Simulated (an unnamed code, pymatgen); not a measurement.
## Powder pattern of SrAl4Si2Rh

Space group P4/mmm (no. 123), a = 4.2100 Å, c = 8.2903 Å.

| site | atom | x | y | z |
| --- | --- | --- | --- | --- |
| 1a | Rh | 0 | 0 | 0 |
| 1b | Sr | 0 | 0 | 1/2 |
| 2h | Si | 1/2 | 1/2 | 0.6448 |
| 4i | Al | 1/2 | 0 | 0.8343 |

The structure is made up (other elements in a known structure type) and was relaxed with DFT (r2SCAN) in that symmetry; it need not be stable.

Q: Which lines appear with Cu Kα1 X-rays, λ = 1.54056 Å between 0° and 60°, and how strong are they (lines of intensity 2 or more; no thermal factor)?

| 2θ (°) | d (Å) | I | hkl |
| --- | --- | --- | --- |
| 10.663 | 8.2903 | 9.8 | 001 |
| 21.085 | 4.2100 | 50.8 | 100 |
| 21.419 | 4.1451 | 21.2 | 002 |
| 23.683 | 3.7537 | 12.9 | 101 |
| 29.992 | 2.9769 | 24.1 | 110 |
| 30.233 | 2.9537 | 100.0 | 102 |
| 31.915 | 2.8018 | 10.6 | 111 |
| 37.152 | 2.4180 | 71.2 | 112 |
| 42.929 | 2.1050 | 55.6 | 200 |
| 44.708 | 2.0253 | 24.0 | 113 |
| 48.299 | 1.8828 | 11.7 | 210 |
| 48.461 | 1.8769 | 9.9 | 202 |
| 48.944 | 1.8595 | 34.9 | 104 |
| 49.611 | 1.8360 | 3.0 | 211 |
| 53.403 | 1.7142 | 39.1 | 212 |
| 53.854 | 1.7009 | 17.8 | 114 |

The strongest lines are 102 at 30.23°, 112 at 37.15° and 200 at 42.93°. These are simulated lines (pymatgen; kinematic powder X-ray diffraction, neutral independent atoms without anomalous dispersion, Lorentz-polarisation factor of an unpolarised beam without monochromator).

Intensity goes as |F|² × multiplicity × Lorentz-polarisation factor, with F = Σ f exp(−B s²) × Σ exp 2πi(hx + ky + lz) over the elements, s = sin θ/λ (f in electrons):

| hkl | s (Å⁻¹) | Rh: f·T × phase sum | Sr: f·T × phase sum | Si: f·T × phase sum | Al: f·T × phase sum | abs F | m | LP | I |
| --- | --- | --- | --- | --- | --- | --- | --- | --- | --- |
| 102 | 0.169 | 37.58 × (1.00) | 31.34 × (1.00) | 10.32 × (0.49) | 9.69 × (0.00) | 74.0 | 8 | 26.6 | 100.0 |
| 110 | 0.168 | 37.66 × (1.00) | 31.40 × (1.00) | 10.35 × (2.00) | 9.72 × (-4.00) | 50.9 | 4 | 27.1 | 24.1 |
| 113 | 0.247 | 33.42 × (1.00) | 27.91 × (-1.00) | 8.89 × (1.83) | 8.48 × (4.00) | 55.7 | 8 | 11.3 | 24.0 |

For 102, |F| is 58 % of what all atoms in phase would give; for 110 it is 40 %.

Predict the lines for neutrons of λ = 2.0775 Å, 0° to 80° (lines of intensity 1 or more), with isotropic B of 0.8 Å² (Rh), 0.66 Å² (Sr), 0.81 Å² (Si) and 1.11 Å² (Al).

| 2θ (°) | d (Å) | I | hkl |
| --- | --- | --- | --- |
| 28.568 | 4.2100 | 6.8 | 100 |
| 29.025 | 4.1451 | 2.6 | 002 |
| 32.130 | 3.7537 | 7.8 | 101 |
| 40.844 | 2.9769 | 9.1 | 110 |
| 41.179 | 2.9537 | 70.8 | 102 |
| 43.523 | 2.8018 | 49.4 | 111 |
| 44.159 | 2.7634 | 3.6 | 003 |
| 50.884 | 2.4180 | 66.1 | 112 |
| 53.441 | 2.3102 | 15.2 | 103 |
| 59.137 | 2.1050 | 100.0 | 200 |
| 61.712 | 2.0253 | 61.1 | 113 |
| 66.969 | 1.8828 | 3.0 | 210 |
| 67.208 | 1.8769 | 2.5 | 202 |
| 67.922 | 1.8595 | 54.0 | 104 |
| 68.910 | 1.8360 | 3.9 | 211 |
| 74.595 | 1.7142 | 51.6 | 212 |
| 75.279 | 1.7009 | 18.2 | 114 |
| 76.680 | 1.6745 | 5.5 | 203 |
| 77.583 | 1.6581 | 1.1 | 005 |

The strongest lines are 200 at 59.14°, 102 at 41.18° and 112 at 50.88°. Calculated with pymatgen: kinematic powder neutron diffraction, constant wavelength, bound coherent scattering lengths of natural elements, Lorentz factor 1/(sin² θ cos θ), nuclear scattering alone.

Scattering powers: Rh Z = 45, b = 5.88 fm, Sr Z = 38, b = 7.02 fm, Si Z = 14, b = 4.1491 fm and Al Z = 13, b = 3.449 fm.

What the underlying runs cost (SrAl4Si2Rh), all on 4 threads of Arm Neoverse V2, shared host:

| program | run | level | atoms | k-mesh | cutoff | wall time |
| --- | --- | --- | --- | --- | --- | --- |
| pymatgen | X-ray powder pattern | – | – | – | – | 1.1 s |
| pymatgen | neutron powder pattern | – | – | – | – | 1.1 s |
| unnamed code | cell relaxation | r2SCAN | 8 | 6×6×3 | 500 eV | 19 s |

[A formula made up here can match a known compound.]
